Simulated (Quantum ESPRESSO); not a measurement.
# 1T-NiSe2, 1 layer: cutoff convergence, part 2 of 3

Which setting serves for 1T-NiSe2, 1 layer? The runs below step through one kind of setting.

Quantum ESPRESSO 7.5; plane-wave DFT, PBE, GBRV ultrasoft pseudopotentials.

So far. Step 2 (Self-consistent run: ecutwfc 60 Ry, ecutrho 300 Ry): Inside the slab this potential holds the local part of the pseudopotentials, which can be repulsive at the nuclei; only its value in the vacuum has a meaning of its own. Step 3 (SCF with pw.x: ecutwfc 50 Ry, ecutrho 250 Ry): Counted from each run's own zero (the valence top), the vacuum level differs from the first run's by -3 meV.

### 4. Self-consistent run: ecutwfc 40 Ry, ecutrho 200 Ry

c2.in reads:

```
&control
  prefix = 'c2'
  outdir = './out'
  pseudo_dir = './pseudo'
  calculation = 'scf'
  tprnfor = .true.
/
&system
  ibrav = 0
  nat = 3
  ntyp = 2
  ecutwfc = 40
  ecutrho = 200
  occupations = 'smearing'
  smearing = 'fd'
  degauss = 0.004
  assume_isolated = 'esm'
  esm_bc = 'bc1'
/
&electrons
  conv_thr = 1e-07
  mixing_beta = 0.4
  electron_maxstep = 120
  mixing_mode = 'local-TF'
/
ATOMIC_SPECIES
  Se  78.9710  se_pbe_v1.uspp.F.UPF
  Ni  58.6934  ni_pbe_v1.4.uspp.F.UPF
CELL_PARAMETERS angstrom
  3.55000000000000 0.00000000000000 0.00000000000000
  -1.77500000000000 3.07439018343476 0.00000000000000
  0.00000000000000 0.00000000000000 19.24148403221318
ATOMIC_POSITIONS crystal
  Se  0.666666666667 0.333333333333 -0.058246131859
  Ni  0.000000000000 0.000000000000 0.000000000000
  Se  0.333333333333 0.666666666667 0.058246131859
K_POINTS automatic
  12 12 1 0 0 0
```

The run is started by

```sh
> OMP_NUM_THREADS=1 mpirun -n 4 pw.x -nk 4 -in c2.in > c2.out
```

The log of the run:

```text
[banner, memory and clock lines left out]
Program PWSCF v.7.5 starts
[...]
Message from routine setup:
[...]
number of electrons       =        30.00
     number of Kohn-Sham states=           19
     kinetic-energy cutoff     =      40.0000  Ry
     charge density cutoff     =     200.0000  Ry
[...]
number of k points=    19  Fermi-Dirac smearing, width (Ry)=  0.0040
[...]
Dense  grid:    67435 G-vectors     FFT dimensions: (  32,  32, 180)
[...]
negative rho (up, down):  1.127E-03 0.000E+00
     Starting wfcs are   21 randomized atomic wfcs
[...]
negative rho (up, down):  2.197E-02 0.000E+00
[...]
estimated scf accuracy    <      40.48728516 Ry
[...]
negative rho (up, down):  1.763E-02 0.000E+00
[...]
estimated scf accuracy    <       0.28187755 Ry
[...]
negative rho (up, down):  1.231E-02 0.000E+00
[...]
estimated scf accuracy    <       0.08250135 Ry
[...]
negative rho (up, down):  7.515E-03 0.000E+00
[...]
estimated scf accuracy    <       0.03172111 Ry
[...]
negative rho (up, down):  4.435E-03 0.000E+00
[...]
estimated scf accuracy    <       0.00157545 Ry
[...]
negative rho (up, down):  2.379E-03 0.000E+00
[...]
estimated scf accuracy    <       0.00406295 Ry
[...]
negative rho (up, down):  8.599E-04 0.000E+00
[...]
estimated scf accuracy    <       0.00343751 Ry
[...]
negative rho (up, down):  6.641E-04 0.000E+00
[...]
estimated scf accuracy    <       0.00050188 Ry
[...]
negative rho (up, down):  8.437E-04 0.000E+00
[...]
estimated scf accuracy    <       0.00024497 Ry
[...]
negative rho (up, down):  5.544E-04 0.000E+00
[...]
estimated scf accuracy    <       0.00010475 Ry
[...]
negative rho (up, down):  5.872E-04 0.000E+00
[...]
estimated scf accuracy    <       0.00003325 Ry
[...]
negative rho (up, down):  9.353E-04 0.000E+00
[...]
estimated scf accuracy    <       0.00000379 Ry
[...]
negative rho (up, down):  1.019E-03 0.000E+00
[...]
estimated scf accuracy    <       0.00000320 Ry
[...]
negative rho (up, down):  1.059E-03 0.000E+00
[...]
estimated scf accuracy    <       0.00000329 Ry
[...]
negative rho (up, down):  1.143E-03 0.000E+00
[...]
estimated scf accuracy    <       0.00000030 Ry
[...]
negative rho (up, down):  1.131E-03 0.000E+00
[...]
estimated scf accuracy    <       0.00000185 Ry
[...]
negative rho (up, down):  1.164E-03 0.000E+00
[...]
the Fermi energy is    -4.8572 ev
!    total energy              =    -430.52326651 Ry
     estimated scf accuracy    <       0.00000006 Ry
     smearing contrib. (-TS)   =      -0.00018820 Ry
     internal energy E=F+TS    =    -430.52307831 Ry
[...]
one-electron contribution =     259.25598832 Ry
     hartree contribution      =    -132.56007855 Ry
     xc contribution           =     -95.00063465 Ry
     ewald contribution        =    -462.21835343 Ry
     convergence has been achieved in  17 iterations
     negative rho (up, down):  1.164E-03 0.000E+00
[...]
Total force =     0.073632     Total SCF correction =     0.000124
[...]
```

Wall time 44 s (4 MPI ranks of Arm Neoverse V1, shared host); peak memory 0.55 GiB; 2.9 min of CPU time.

Numbers from this step:

| Item | Value |
| --- | --- |
| free energy | -5857.5674 eV |
| energy at zero smearing | -5857.5662 eV |
| Fermi energy | -4.857 eV |
| valence top, on the run's zero | -5.050 eV |
| conduction bottom, on the run's zero | -4.692 eV |
| gap by band count | 0.3582 eV |
| vacuum line at the lower end of the cell, over the valence top | 5.050 eV |
| vacuum line at the upper end of the cell, over the valence top | 5.050 eV |

The program's own clock; routines nest. Time by routine:

```tsv
routine	wall time (s)	calls
PWSCF	43.25	1
electrons	41.75	1
c_bands	27.27	17
cegterg	24.24	85
h_psi	18.87	910
fftw	17.01	14901
vloc_psi	16.41	910
mix_rho	6.06	17
sum_band	4.8	17
ffts	3.78	2003
newd	2.38	18
calbec	1.45	1015
v_of_rho	1.33	18
add_vuspsi	1.24	910
```

Counted from each run's own zero (the valence top), the vacuum level differs from the first run's by +1 meV.

### 5. Self-consistent run: ecutwfc 34 Ry, ecutrho 170 Ry

c3.in, as its differences from the input of step 4:

```diff
@@ -1,3 +1,3 @@
 &control
-  prefix = 'c2'
+  prefix = 'c3'
   outdir = './out'
@@ -11,4 +11,4 @@
   ntyp = 2
-  ecutwfc = 40
-  ecutrho = 200
+  ecutwfc = 34
+  ecutrho = 170
   occupations = 'smearing'
```

The run is started by

```sh
> OMP_NUM_THREADS=1 mpirun -n 4 pw.x -nk 4 -in c3.in > c3.out
```

The log of the run:

```text
[banner, memory and clock lines left out]
Program PWSCF v.7.5 starts
[...]
Message from routine setup:
[...]
number of electrons       =        30.00
     number of Kohn-Sham states=           19
     kinetic-energy cutoff     =      34.0000  Ry
     charge density cutoff     =     170.0000  Ry
[...]
number of k points=    19  Fermi-Dirac smearing, width (Ry)=  0.0040
[...]
Dense  grid:    52903 G-vectors     FFT dimensions: (  27,  27, 160)
[...]
negative rho (up, down):  1.736E-03 0.000E+00
     Starting wfcs are   21 randomized atomic wfcs
[...]
negative rho (up, down):  2.775E-02 0.000E+00
[...]
estimated scf accuracy    <      40.16403257 Ry
[...]
negative rho (up, down):  2.278E-02 0.000E+00
[...]
estimated scf accuracy    <       0.23333266 Ry
[...]
negative rho (up, down):  1.807E-02 0.000E+00
[...]
estimated scf accuracy    <       0.08776845 Ry
[...]
negative rho (up, down):  1.364E-02 0.000E+00
[...]
estimated scf accuracy    <       0.04086978 Ry
[...]
negative rho (up, down):  9.563E-03 0.000E+00
[...]
estimated scf accuracy    <       0.00600539 Ry
[...]
negative rho (up, down):  8.356E-03 0.000E+00
[...]
estimated scf accuracy    <       0.00266807 Ry
[...]
negative rho (up, down):  7.021E-03 0.000E+00
[...]
estimated scf accuracy    <       0.00023769 Ry
[...]
negative rho (up, down):  6.276E-03 0.000E+00
[...]
estimated scf accuracy    <       0.00007776 Ry
[...]
negative rho (up, down):  4.948E-03 0.000E+00
[...]
estimated scf accuracy    <       0.00001790 Ry
[...]
negative rho (up, down):  4.723E-03 0.000E+00
[...]
estimated scf accuracy    <       0.00008792 Ry
[...]
negative rho (up, down):  4.976E-03 0.000E+00
[...]
estimated scf accuracy    <       0.00007544 Ry
[...]
negative rho (up, down):  5.102E-03 0.000E+00
[...]
estimated scf accuracy    <       0.00001831 Ry
[...]
negative rho (up, down):  4.722E-03 0.000E+00
[...]
estimated scf accuracy    <       0.00002112 Ry
[...]
negative rho (up, down):  4.504E-03 0.000E+00
[...]
estimated scf accuracy    <       0.00001180 Ry
[...]
negative rho (up, down):  4.268E-03 0.000E+00
[...]
estimated scf accuracy    <       0.00000699 Ry
[...]
negative rho (up, down):  4.204E-03 0.000E+00
[...]
estimated scf accuracy    <       0.00000069 Ry
[...]
negative rho (up, down):  4.206E-03 0.000E+00
[...]
estimated scf accuracy    <       0.00000069 Ry
[...]
negative rho (up, down):  4.183E-03 0.000E+00
[...]
the Fermi energy is    -4.8684 ev
!    total energy              =    -430.48762559 Ry
     estimated scf accuracy    <       0.00000004 Ry
     smearing contrib. (-TS)   =      -0.00019387 Ry
     internal energy E=F+TS    =    -430.48743172 Ry
[...]
one-electron contribution =     259.38273204 Ry
     hartree contribution      =    -132.66342352 Ry
     xc contribution           =     -94.98838681 Ry
     ewald contribution        =    -462.21835343 Ry
     convergence has been achieved in  18 iterations
     negative rho (up, down):  4.183E-03 0.000E+00
[...]
Total force =     0.074001     Total SCF correction =     0.000314
[...]
```

Run time: 28 s. Hardware: 4 MPI ranks; peak memory 0.46 GiB.

Read from the output:

| Item | Value |
| --- | --- |
| free energy | -5857.0825 eV |
| energy at zero smearing | -5857.0812 eV |
| Fermi energy | -4.868 eV |
| valence top, on the run's zero | -5.059 eV |
| conduction bottom, on the run's zero | -4.706 eV |
| gap by band count | 0.3539 eV |
| vacuum line at the lower end of the cell, over the valence top | 5.059 eV |
| vacuum line at the upper end of the cell, over the valence top | 5.059 eV |

The program's own clock; routines nest. Time by routine:

```tsv
routine	wall time (s)	calls
PWSCF	27.66	1
electrons	26.53	1
c_bands	16.24	18
cegterg	14.11	90
h_psi	10.06	946
fftw	8.35	14592
vloc_psi	8.24	946
mix_rho	4.15	18
sum_band	3.32	18
ffts	2.36	2118
newd	1.93	19
calbec	1.09	1056
v_of_rho	0.94	19
add_vuspsi	0.92	946
```

Counted from each run's own zero (the valence top), the vacuum level differs from the first run's by +10 meV.

### 6. SCF with pw.x: ecutwfc 28 Ry, ecutrho 140 Ry

c4.in, as its differences from the input of step 5:

```diff
@@ -1,3 +1,3 @@
 &control
-  prefix = 'c3'
+  prefix = 'c4'
   outdir = './out'
@@ -11,4 +11,4 @@
   ntyp = 2
-  ecutwfc = 34
-  ecutrho = 170
+  ecutwfc = 28
+  ecutrho = 140
   occupations = 'smearing'
```

The run is started by

```sh
> OMP_NUM_THREADS=1 mpirun -n 4 pw.x -nk 4 -in c4.in > c4.out
```

The log of the run:

```text
[banner, memory and clock lines left out]
Program PWSCF v.7.5 starts
[...]
Message from routine setup:
[...]
number of electrons       =        30.00
     number of Kohn-Sham states=           19
     kinetic-energy cutoff     =      28.0000  Ry
     charge density cutoff     =     140.0000  Ry
[...]
number of k points=    19  Fermi-Dirac smearing, width (Ry)=  0.0040
[...]
Dense  grid:    39641 G-vectors     FFT dimensions: (  25,  25, 144)
[...]
negative rho (up, down):  3.311E-02 0.000E+00
     Starting wfcs are   21 randomized atomic wfcs
[...]
negative rho (up, down):  5.558E-02 0.000E+00
[...]
estimated scf accuracy    <      42.90216628 Ry
[...]
negative rho (up, down):  5.070E-02 0.000E+00
[...]
estimated scf accuracy    <       0.30966229 Ry
[...]
negative rho (up, down):  4.729E-02 0.000E+00
[...]
estimated scf accuracy    <       0.09095093 Ry
[...]
negative rho (up, down):  4.492E-02 0.000E+00
[...]
estimated scf accuracy    <       0.04498205 Ry
[...]
negative rho (up, down):  4.183E-02 0.000E+00
[...]
estimated scf accuracy    <       0.00300978 Ry
[...]
negative rho (up, down):  4.084E-02 0.000E+00
[...]
estimated scf accuracy    <       0.00641825 Ry
[...]
negative rho (up, down):  4.023E-02 0.000E+00
[...]
estimated scf accuracy    <       0.00206956 Ry
[...]
negative rho (up, down):  4.016E-02 0.000E+00
[...]
estimated scf accuracy    <       0.00169669 Ry
[...]
negative rho (up, down):  4.018E-02 0.000E+00
[...]
estimated scf accuracy    <       0.00004540 Ry
[...]
negative rho (up, down):  4.045E-02 0.000E+00
[...]
estimated scf accuracy    <       0.00028854 Ry
[...]
negative rho (up, down):  4.064E-02 0.000E+00
[...]
estimated scf accuracy    <       0.00015517 Ry
[...]
negative rho (up, down):  3.983E-02 0.000E+00
[...]
estimated scf accuracy    <       0.00010841 Ry
[...]
negative rho (up, down):  4.000E-02 0.000E+00
[...]
estimated scf accuracy    <       0.00026848 Ry
[...]
negative rho (up, down):  4.005E-02 0.000E+00
[...]
estimated scf accuracy    <       0.00027345 Ry
[...]
negative rho (up, down):  4.005E-02 0.000E+00
[...]
estimated scf accuracy    <       0.00021728 Ry
[...]
negative rho (up, down):  4.029E-02 0.000E+00
[...]
estimated scf accuracy    <       0.00024900 Ry
[...]
negative rho (up, down):  3.974E-02 0.000E+00
[...]
estimated scf accuracy    <       0.00020442 Ry
[...]
negative rho (up, down):  3.949E-02 0.000E+00
[...]
estimated scf accuracy    <       0.00003126 Ry
[...]
negative rho (up, down):  3.956E-02 0.000E+00
[...]
estimated scf accuracy    <       0.00001294 Ry
[...]
negative rho (up, down):  3.961E-02 0.000E+00
[...]
estimated scf accuracy    <       0.00000333 Ry
[...]
negative rho (up, down):  3.965E-02 0.000E+00
[...]
estimated scf accuracy    <       0.00000032 Ry
[...]
negative rho (up, down):  3.964E-02 0.000E+00
[...]
the Fermi energy is    -4.9597 ev
!    total energy              =    -430.21823348 Ry
     estimated scf accuracy    <       0.00000006 Ry
     smearing contrib. (-TS)   =      -0.00023055 Ry
     internal energy E=F+TS    =    -430.21800292 Ry
[...]
one-electron contribution =     260.27391781 Ry
     hartree contribution      =    -133.36732908 Ry
     xc contribution           =     -94.90623822 Ry
     ewald contribution        =    -462.21835343 Ry
     convergence has been achieved in  22 iterations
     negative rho (up, down):  3.964E-02 0.000E+00
[...]
Total force =     0.073274     Total SCF correction =     0.000030
[...]
```

Run time: 26 s. Hardware: 4 MPI ranks; peak memory 0.39 GiB.

Read from the output:

| Quantity | Value |
| --- | --- |
| free energy | -5853.4173 eV |
| energy at zero smearing | -5853.4157 eV |
| Fermi energy | -4.960 eV |
| valence top, on the run's zero | -5.137 eV |
| conduction bottom, on the run's zero | -4.812 eV |
| gap by band count | 0.3250 eV |
| vacuum line at the lower end of the cell, over the valence top | 5.137 eV |
| vacuum line at the upper end of the cell, over the valence top | 5.137 eV |

The program's own clock; routines nest. Time by routine:

```tsv
routine	wall time (s)	calls
PWSCF	25.05	1
electrons	24.13	1
c_bands	15.73	22
cegterg	13.73	110
h_psi	10.48	946
fftw	9.36	16634
vloc_psi	8.99	946
mix_rho	3.99	22
sum_band	2.72	22
ffts	2.61	2382
newd	0.95	23
calbec	0.91	1076
v_of_rho	0.78	23
add_vuspsi	0.75	946
```

Counted from each run's own zero (the valence top), the vacuum level differs from the first run's by +88 meV.

### 7. Self-consistent run: ecutwfc 22 Ry, ecutrho 110 Ry

c5.in, as its differences from the input of step 6:

```diff
@@ -1,3 +1,3 @@
 &control
-  prefix = 'c4'
+  prefix = 'c5'
   outdir = './out'
@@ -11,4 +11,4 @@
   ntyp = 2
-  ecutwfc = 28
-  ecutrho = 140
+  ecutwfc = 22
+  ecutrho = 110
   occupations = 'smearing'
```

The run is started by

```sh
> OMP_NUM_THREADS=1 mpirun -n 4 pw.x -nk 4 -in c5.in > c5.out
```

The log of the run:

```text
[banner, memory and clock lines left out]
Program PWSCF v.7.5 starts
[...]
Message from routine setup:
[...]
number of electrons       =        30.00
     number of Kohn-Sham states=           19
     kinetic-energy cutoff     =      22.0000  Ry
     charge density cutoff     =     110.0000  Ry
[...]
number of k points=    19  Fermi-Dirac smearing, width (Ry)=  0.0040
[...]
Dense  grid:    27649 G-vectors     FFT dimensions: (  24,  24, 125)
[...]
negative rho (up, down):  1.615E-01 0.000E+00
     Starting wfcs are   21 randomized atomic wfcs
[...]
negative rho (up, down):  1.706E-01 0.000E+00
[...]
estimated scf accuracy    <      48.37681811 Ry
[...]
negative rho (up, down):  1.709E-01 0.000E+00
[...]
estimated scf accuracy    <       0.37189781 Ry
[...]
negative rho (up, down):  1.588E-01 0.000E+00
[...]
estimated scf accuracy    <       0.24621815 Ry
[...]
negative rho (up, down):  1.597E-01 0.000E+00
[...]
estimated scf accuracy    <       0.11867799 Ry
[...]
negative rho (up, down):  1.616E-01 0.000E+00
[...]
estimated scf accuracy    <       0.01037458 Ry
[...]
negative rho (up, down):  1.629E-01 0.000E+00
[...]
estimated scf accuracy    <       0.00555504 Ry
[...]
negative rho (up, down):  1.636E-01 0.000E+00
[...]
estimated scf accuracy    <       0.00233286 Ry
[...]
negative rho (up, down):  1.642E-01 0.000E+00
[...]
estimated scf accuracy    <       0.00095345 Ry
[...]
negative rho (up, down):  1.649E-01 0.000E+00
[...]
estimated scf accuracy    <       0.00042113 Ry
[...]
negative rho (up, down):  1.660E-01 0.000E+00
[...]
estimated scf accuracy    <       0.00032011 Ry
[...]
negative rho (up, down):  1.664E-01 0.000E+00
[...]
estimated scf accuracy    <       0.00011243 Ry
[...]
negative rho (up, down):  1.660E-01 0.000E+00
[...]
estimated scf accuracy    <       0.00032628 Ry
[...]
negative rho (up, down):  1.648E-01 0.000E+00
[...]
estimated scf accuracy    <       0.00029417 Ry
[...]
negative rho (up, down):  1.641E-01 0.000E+00
[...]
estimated scf accuracy    <       0.00024486 Ry
[...]
negative rho (up, down):  1.630E-01 0.000E+00
[...]
estimated scf accuracy    <       0.00009701 Ry
[...]
negative rho (up, down):  1.630E-01 0.000E+00
[...]
estimated scf accuracy    <       0.00000396 Ry
[...]
negative rho (up, down):  1.631E-01 0.000E+00
[...]
estimated scf accuracy    <       0.00000244 Ry
[...]
negative rho (up, down):  1.630E-01 0.000E+00
[...]
estimated scf accuracy    <       0.00000058 Ry
[...]
negative rho (up, down):  1.630E-01 0.000E+00
[...]
estimated scf accuracy    <       0.00000016 Ry
[...]
negative rho (up, down):  1.630E-01 0.000E+00
[...]
the Fermi energy is    -5.2438 ev
!    total energy              =    -428.55867121 Ry
     estimated scf accuracy    <       0.00000004 Ry
     smearing contrib. (-TS)   =      -0.00024367 Ry
     internal energy E=F+TS    =    -428.55842754 Ry
[...]
one-electron contribution =     265.26290630 Ry
     hartree contribution      =    -137.13093291 Ry
     xc contribution           =     -94.47204750 Ry
     ewald contribution        =    -462.21835343 Ry
     convergence has been achieved in  20 iterations
     negative rho (up, down):  1.630E-01 0.000E+00
[...]
Total force =     0.071665     Total SCF correction =     0.000406
[...]
```

The job ended after 18 s (4 MPI ranks; peak memory 0.32 GiB).

Numbers from this step:

```
free energy                                                    : -5830.8378 eV
energy at zero smearing                                        : -5830.8361 eV
Fermi energy                                                   : -5.244 eV
valence top, on the run's zero                                 : -5.426 eV
conduction bottom, on the run's zero                           : -5.037 eV
gap by band count                                              : 0.3886 eV
vacuum line at the lower end of the cell, over the valence top : 5.425 eV
vacuum line at the upper end of the cell, over the valence top : 5.425 eV
```

The program's own clock; routines nest. Time by routine:

```tsv
routine	wall time (s)	calls
PWSCF	17.14	1
electrons	16.37	1
c_bands	11.03	20
cegterg	9.34	100
h_psi	7.44	801
fftw	6.88	14192
vloc_psi	6.57	801
mix_rho	2.19	20
sum_band	1.95	20
ffts	1.51	1590
v_of_rho	0.61	21
newd	0.61	21
calbec	0.55	921
init_run	0.49	1
```

Counted from each run's own zero (the valence top), the vacuum level differs from the first run's by +376 meV.

(Continued in part 3 of 3.)

[Logs are printed without paths, hosts, clocks, repeated set-up lines and the standing remarks that a program may print on its own settings, such as how far it seeks lower states.]

[Hosts, paths, dates, database ids (printed as entryN), source tags and the programs' standing remarks are cut or masked in the printed files.]

[Maps of the electrostatic potential energy from the unnamed code leave out the sawtooth potential of an applied field or a dipole correction, so their vacuum need not be flat; planar profiles and work functions include it.]
